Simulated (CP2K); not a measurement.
# NEXAFS of methanesulfonic acid from linear-response TDDFT, part 2 of 2

Wanted: line positions and strengths at the S L₂,₃ edge of methanesulfonic acid.

CP2K 2026.2; core excitations of methanesulfonic acid by linear-response TDDFT with core-valence separation.

So far. Step 2 (Relaxing the start structure): The optimisation converged. Bond lengths (Å): C1–S2 1.782, S2–O3 1.626, S2–O4 1.438, S2–O5 1.446, C–H 1.095, O–H 0.978. Step 4 (GW2X correction, S L₂,₃ edge): The lowest line over the strength cut lies at 172.97 eV, against 169.77 eV (PBEh(45%), aug-cc-pVDZ).

### 5. Another functional, S L₂,₃ edge

Level of this step: core excitations by linear-response TDDFT with core-valence separation, all-electron GAPW, PBE0, spin-orbit coupling (CP2K).

Changed: functional from PBEh(45%) to PBE0.

The input, run.inp:

```
&GLOBAL
  PROJECT mol
  RUN_TYPE ENERGY
  PRINT_LEVEL LOW
  PREFERRED_DIAG_LIBRARY SCALAPACK
&END GLOBAL
&FORCE_EVAL
  &DFT
    BASIS_SET_FILE_NAME EMSL_BASIS_SETS
    POTENTIAL_FILE_NAME POTENTIAL
    AUTO_BASIS RI_XAS MEDIUM
    CHARGE 0
    &MGRID
      CUTOFF 300
      REL_CUTOFF 50
      NGRIDS 5
    &END MGRID
    &QS
      METHOD GAPW
    &END QS
    &POISSON
      PERIODIC NONE
      PSOLVER WAVELET
    &END POISSON
    &SCF
      SCF_GUESS ATOMIC
      EPS_SCF 1.0E-07
      MAX_SCF 60
    &END SCF
    &RELATIVISTIC
      METHOD ZORA
      ZORA_TYPE MP
      TRANSFORMATION ATOM
    &END RELATIVISTIC
    &XC
      &XC_FUNCTIONAL
        &HYB_GGA_XC_PBEH
        &END HYB_GGA_XC_PBEH
      &END XC_FUNCTIONAL
      &HF
        FRACTION 0.25
        &MEMORY
          MAX_MEMORY 3600
        &END MEMORY
      &END HF
    &END XC
    &XAS_TDP
      &DONOR_STATES
        DEFINE_EXCITED BY_INDEX
        ATOM_LIST 2
        STATE_TYPES 2p
        N_SEARCH 9
        LOCALIZE
      &END DONOR_STATES
      TAMM_DANCOFF T
      N_EXCITED 16
      EXCITATIONS RCS_SINGLET
      EXCITATIONS RCS_TRIPLET
      SOC
      GRID S 150 200
      &KERNEL
        RI_REGION 3
        &XC_FUNCTIONAL
          &HYB_GGA_XC_PBEH
          &END HYB_GGA_XC_PBEH
        &END XC_FUNCTIONAL
        &EXACT_EXCHANGE
          FRACTION 0.25
        &END EXACT_EXCHANGE
      &END KERNEL
    &END XAS_TDP
    &LOCALIZE
    &END LOCALIZE
  &END DFT
  &SUBSYS
    &CELL
      ABC 12 12 12
      PERIODIC NONE
    &END CELL
    &TOPOLOGY
      &CENTER_COORDINATES
      &END CENTER_COORDINATES
    &END TOPOLOGY
    &COORD
      C     1.113741   -0.039577   -0.101404
      S    -0.578796    0.453008    0.160758
      O    -1.373681   -0.711862   -0.648086
      O    -0.820030    1.677823   -0.553162
      O    -0.912222    0.302480    1.559749
      H     1.278807   -1.016076    0.365647
      H     1.742341    0.723787    0.371774
      H     1.303161   -0.076948   -1.179397
      H    -1.753321   -1.312636    0.024120
    &END COORD
    &KIND C
      BASIS_SET aug-cc-pVDZ
      POTENTIAL ALL
    &END KIND
    &KIND S
      BASIS_SET aug-cc-pVDZ
      POTENTIAL ALL
    &END KIND
    &KIND O
      BASIS_SET aug-cc-pVDZ
      POTENTIAL ALL
    &END KIND
    &KIND H
      BASIS_SET aug-cc-pVDZ
      POTENTIAL ALL
    &END KIND
  &END SUBSYS
&END FORCE_EVAL
```

Started as:

```bash
$ OMP_NUM_THREADS=2 cp2k.psmp -i run.inp -o run.out
```

Numbers of over 12 decimals in the logs are rounded to 6 here.

The log of the run:

```text
 [... SCF ...]
 Total energy:                                              -665.700716
 [...]
  # Start of calculations for donor state of type 2p for atom   2 of kind S
    The following localized MO(s) have been associated with the donor state(s)
    based on the overlap with the components of a minimal STO basis:
                                             Spin   MO index     overlap(sum)
                                                1          7          1.68597
[...]
1         9      1.000
    Calculations done:
    First singlet XAS excitation energy (eV):                166.475071
    First triplet XAS excitation energy (eV):                166.109164
    First SOC XAS excitation energy (eV):                    165.773561
  !===========================================================================!
  !     End of TDDFPT driven X-rays absorption spectroscopy calculations      !
  !===========================================================================!
 ENERGY| Total FORCE_EVAL ( QS ) energy [hartree]           -665.700716
```

It took 44 s on 2 threads of Arm Neoverse V2, shared host; peak memory 1.5 GiB.

The lowest line over the strength cut lies at 166.00 eV, against 169.77 eV (PBEh(45%), aug-cc-pVDZ).

### 6. Another basis, S L₂,₃ edge

Changed: basis from aug-cc-pVDZ to pc-2.

The input, run.inp:

```
&GLOBAL
  PROJECT mol
  RUN_TYPE ENERGY
  PRINT_LEVEL LOW
  PREFERRED_DIAG_LIBRARY SCALAPACK
&END GLOBAL
&FORCE_EVAL
  &DFT
    BASIS_SET_FILE_NAME EMSL_BASIS_SETS
    POTENTIAL_FILE_NAME POTENTIAL
    AUTO_BASIS RI_XAS MEDIUM
    CHARGE 0
    &MGRID
      CUTOFF 300
      REL_CUTOFF 50
      NGRIDS 5
    &END MGRID
    &QS
      METHOD GAPW
    &END QS
    &POISSON
      PERIODIC NONE
      PSOLVER WAVELET
    &END POISSON
    &SCF
      SCF_GUESS ATOMIC
      EPS_SCF 1.0E-07
      MAX_SCF 60
    &END SCF
    &RELATIVISTIC
      METHOD ZORA
      ZORA_TYPE MP
      TRANSFORMATION ATOM
    &END RELATIVISTIC
    &XC
      &XC_FUNCTIONAL
        &HYB_GGA_XC_PBEH
          _BETA 0.45
        &END HYB_GGA_XC_PBEH
      &END XC_FUNCTIONAL
      &HF
        FRACTION 0.45
        &MEMORY
          MAX_MEMORY 3600
        &END MEMORY
      &END HF
    &END XC
    &XAS_TDP
      &DONOR_STATES
        DEFINE_EXCITED BY_INDEX
        ATOM_LIST 2
        STATE_TYPES 2p
        N_SEARCH 9
        LOCALIZE
      &END DONOR_STATES
      TAMM_DANCOFF T
      N_EXCITED 16
      EXCITATIONS RCS_SINGLET
      EXCITATIONS RCS_TRIPLET
      SOC
      GRID S 150 200
      &KERNEL
        RI_REGION 3
        &XC_FUNCTIONAL
          &HYB_GGA_XC_PBEH
            _BETA 0.45
          &END HYB_GGA_XC_PBEH
        &END XC_FUNCTIONAL
        &EXACT_EXCHANGE
          FRACTION 0.45
        &END EXACT_EXCHANGE
      &END KERNEL
    &END XAS_TDP
    &LOCALIZE
    &END LOCALIZE
  &END DFT
  &SUBSYS
    &CELL
      ABC 12 12 12
      PERIODIC NONE
    &END CELL
    &TOPOLOGY
      &CENTER_COORDINATES
      &END CENTER_COORDINATES
    &END TOPOLOGY
    &COORD
      C     1.113741   -0.039577   -0.101404
      S    -0.578796    0.453008    0.160758
      O    -1.373681   -0.711862   -0.648086
      O    -0.820030    1.677823   -0.553162
      O    -0.912222    0.302480    1.559749
      H     1.278807   -1.016076    0.365647
      H     1.742341    0.723787    0.371774
      H     1.303161   -0.076948   -1.179397
      H    -1.753321   -1.312636    0.024120
    &END COORD
    &KIND C
      BASIS_SET pc-2
      POTENTIAL ALL
    &END KIND
    &KIND S
      BASIS_SET pc-2
      POTENTIAL ALL
    &END KIND
    &KIND O
      BASIS_SET pc-2
      POTENTIAL ALL
    &END KIND
    &KIND H
      BASIS_SET pc-2
      POTENTIAL ALL
    &END KIND
  &END SUBSYS
&END FORCE_EVAL
```

The log of the run:

```text
 [... SCF ...]
 Total energy:                                              -665.869364
 [...]
  # Start of calculations for donor state of type 2p for atom   2 of kind S
    The following localized MO(s) have been associated with the donor state(s)
    based on the overlap with the components of a minimal STO basis:
                                             Spin   MO index     overlap(sum)
                                                1          7          1.70754
[...]
1         9      0.999
    Calculations done:
    First singlet XAS excitation energy (eV):                168.909949
    First triplet XAS excitation energy (eV):                168.293445
    First SOC XAS excitation energy (eV):                    167.991797
  !===========================================================================!
  !     End of TDDFPT driven X-rays absorption spectroscopy calculations      !
  !===========================================================================!
 ENERGY| Total FORCE_EVAL ( QS ) energy [hartree]           -665.869364
```

Elapsed: 61 s, on 2 threads; peak memory 2.1 GiB; 1.8 min of CPU time.

The lowest line over the strength cut lies at 168.01 eV, against 169.77 eV (PBEh(45%), aug-cc-pVDZ).

| atom | energy (eV) | states | strength, one atom |
| --- | --- | --- | --- |
| S2 (bonded to C and 3 O) | 168.01 | 2 | 0.0003 |
|  | 168.34 | 1 | 0.0025 |
|  | 168.36 | 1 | 0.0032 |
|  | 168.62 | 1 | 0.0010 |

### 7. Another input, S L₂,₃ edge

In this try the input is made faulty on purpose, to show what that does.

The input, run.inp:

```
&GLOBAL
  PROJECT mol
  RUN_TYPE ENERGY
  PRINT_LEVEL LOW
  PREFERRED_DIAG_LIBRARY SCALAPACK
&END GLOBAL
&FORCE_EVAL
  &DFT
    BASIS_SET_FILE_NAME EMSL_BASIS_SETS
    POTENTIAL_FILE_NAME POTENTIAL
    AUTO_BASIS RI_XAS MEDIUM
    CHARGE 0
    &MGRID
      CUTOFF 300
      REL_CUTOFF 50
      NGRIDS 5
    &END MGRID
    &QS
      METHOD GAPW
    &END QS
    &POISSON
      PERIODIC NONE
      PSOLVER WAVELET
    &END POISSON
    &SCF
      SCF_GUESS RESTART
      EPS_SCF 1.0E-07
      MAX_SCF 60
    &END SCF
    &RELATIVISTIC
      METHOD ZORA
      ZORA_TYPE MP
      TRANSFORMATION ATOM
    &END RELATIVISTIC
    &XC
      &XC_FUNCTIONAL
        &HYB_GGA_XC_PBEH
          _BETA 0.45
        &END HYB_GGA_XC_PBEH
      &END XC_FUNCTIONAL
      &HF
        FRACTION 0.45
        &MEMORY
          MAX_MEMORY 3600
        &END MEMORY
      &END HF
    &END XC
    &XAS_TDP
      &DONOR_STATES
        DEFINE_EXCITED BY_INDEX
        ATOM_LIST 2
        STATE_TYPES 2p
        N_SEARCH 9
        LOCALIZE
      &END DONOR_STATES
      TAMM_DANCOFF T
      N_EXCITED 16
      EXCITATIONS RCS_SINGLET
      EXCITATIONS RCS_TRIPLET
      SOC
      GRID S 10 15
      &KERNEL
        RI_REGION 3
        &XC_FUNCTIONAL
          &HYB_GGA_XC_PBEH
            _BETA 0.45
          &END HYB_GGA_XC_PBEH
        &END XC_FUNCTIONAL
        &EXACT_EXCHANGE
          FRACTION 0.45
        &END EXACT_EXCHANGE
      &END KERNEL
    &END XAS_TDP
    &LOCALIZE
    &END LOCALIZE
  &END DFT
  &SUBSYS
    &CELL
      ABC 12 12 12
      PERIODIC NONE
    &END CELL
    &TOPOLOGY
      &CENTER_COORDINATES
      &END CENTER_COORDINATES
    &END TOPOLOGY
    &COORD
      C     1.113741   -0.039577   -0.101404
      S    -0.578796    0.453008    0.160758
      O    -1.373681   -0.711862   -0.648086
      O    -0.820030    1.677823   -0.553162
      O    -0.912222    0.302480    1.559749
      H     1.278807   -1.016076    0.365647
      H     1.742341    0.723787    0.371774
      H     1.303161   -0.076948   -1.179397
      H    -1.753321   -1.312636    0.024120
    &END COORD
    &KIND C
      BASIS_SET aug-cc-pVDZ
      POTENTIAL ALL
    &END KIND
    &KIND S
      BASIS_SET aug-cc-pVDZ
      POTENTIAL ALL
    &END KIND
    &KIND O
      BASIS_SET aug-cc-pVDZ
      POTENTIAL ALL
    &END KIND
    &KIND H
      BASIS_SET aug-cc-pVDZ
      POTENTIAL ALL
    &END KIND
  &END SUBSYS
&END FORCE_EVAL
```

The log of the run:

```text
 [... SCF ...]
 Total energy:                                              -665.729465
 [...]
  # Start of calculations for donor state of type 2p for atom   2 of kind S
    The following localized MO(s) have been associated with the donor state(s)
    based on the overlap with the components of a minimal STO basis:
                                             Spin   MO index     overlap(sum)
                                                1          7          1.68622
[...]
1         9      1.000
    Calculations done:
    First singlet XAS excitation energy (eV):                170.290686
    First triplet XAS excitation energy (eV):                169.750624
    First SOC XAS excitation energy (eV):                    169.448543
  !===========================================================================!
  !     End of TDDFPT driven X-rays absorption spectroscopy calculations      !
  !===========================================================================!
 ENERGY| Total FORCE_EVAL ( QS ) energy [hartree]           -665.729465
```

Run time: 13 s. Hardware: 2 threads; peak memory 1.3 GiB.

The input has a fault: the atomic grid of the kernel is far too coarse. The lowest line over the strength cut lies at 169.78 eV, against 169.77 eV (PBEh(45%), aug-cc-pVDZ).

| atom | energy (eV) | states | strength, one atom |
| --- | --- | --- | --- |
| S2 (bonded to C and 3 O) | 169.78 | 2 | 0.0040 |
|  | 170.74 | 1 | 0.0010 |
|  | 170.76 | 1 | 0.0014 |
|  | 170.84 | 2 | 0.0007 |

### 8. The S L₂,₃ edge level by level

| level | exact exchange (%) | S2 (eV) |
| --- | --- | --- |
| PBE0 | 25 | 166.1 |
| PBEh(45%) | 45 | 169.8 |
| PBEh(45%) + GW2X | 45 | 173.0 |

First maxima of the broadened partial spectra.

### 9. What came out

```json
{"S L₂,₃ edge, leading lines, PBEh(45%) + GW2X": "S2 172.97 eV"}
```

**Reading.** Lines are vertical, at one geometry, with no vibrational structure. GW2X ionisation energies and lines can be off by 1 to 2 eV either way, and a good line position may hide errors that cancel. Rydberg lines, and the discretised continuum above threshold, depend on the basis and the box.

[Banner, clock and machine lines of the logs are left out without a mark of their own.]

[Logs are printed without paths, hosts, clocks, repeated set-up lines and the standing remarks that a program may print on its own settings, such as how far it seeks lower states.]

[Hosts, paths, dates, database ids (printed as entryN), source tags and the programs' standing remarks are cut or masked in the printed files.]
